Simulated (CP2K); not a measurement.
Two runs for the O K edge of carboxyacetaldehyde. Run A: CP2K XAS_TDP, all-electron GAPW, PBEh(45%), aug-cc-pVDZ, TDA, no relativity. Run B differs in one setting.

First lines with a strength over 0.0015. A:

```
                  atom  energy (eV)  states  strength, one atom
      O1 (bonded to C)       526.44       1              0.0472
                             532.84       1              0.0016
                             533.21       1              0.0022
                             534.10       1              0.0023
                             534.22       1              0.0020
      O5 (bonded to C)       527.37       1              0.0399
                             531.33       1              0.0016
                             532.02       1              0.0027
                             533.87       1              0.0033
                             534.21       1              0.0023
O6 (bonded to C and H)       530.71       1              0.0166
                             531.53       1              0.0205
                             533.29       1              0.0052
                             534.00       1              0.0102
                             534.13       1              0.0033
```

B:

```
                  atom  energy (eV)  states  strength, one atom
      O1 (bonded to C)       527.39       1              0.0471
                             533.79       1              0.0015
                             534.16       1              0.0022
                             535.04       1              0.0023
                             535.17       1              0.0020
      O5 (bonded to C)       528.32       1              0.0399
                             532.28       1              0.0016
                             532.97       1              0.0027
                             534.82       1              0.0033
                             535.15       1              0.0023
O6 (bonded to C and H)       531.66       1              0.0166
                             532.48       1              0.0205
                             534.23       1              0.0051
                             534.94       1              0.0101
                             535.07       1              0.0032
```

Question: Which was it: scalar relativity switched on, GW2X switched on, the basis, the functional?

Scalar relativity switched on. Relativity shifts all lines of an element by nearly the same amount and keeps their strengths. Against PBEh(45%) in aug-cc-pVDZ, the leading lines move by +0.95 eV (O1, to 527.39), +0.95 eV (O5, to 528.32) and +0.95 eV (O6, to 531.66).

Wall times of the underlying runs (CP2K, core-level spectrum, PBEh(45%), all-electron, C3H4O3, 10 atoms, basis aug-cc-pVDZ): 2 runs, 85 to 86 s each, on 2 threads of Arm Neoverse V1, shared host.

[Banner, clock and machine lines of the logs are left out without a mark of their own.]

[Logs are printed without paths, hosts, clocks, repeated set-up lines and the standing remarks that a program may print on its own settings, such as how far it seeks lower states.]

[Hosts, paths, dates, database ids (printed as entryN), source tags and the programs' standing remarks are cut or masked in the printed files.]
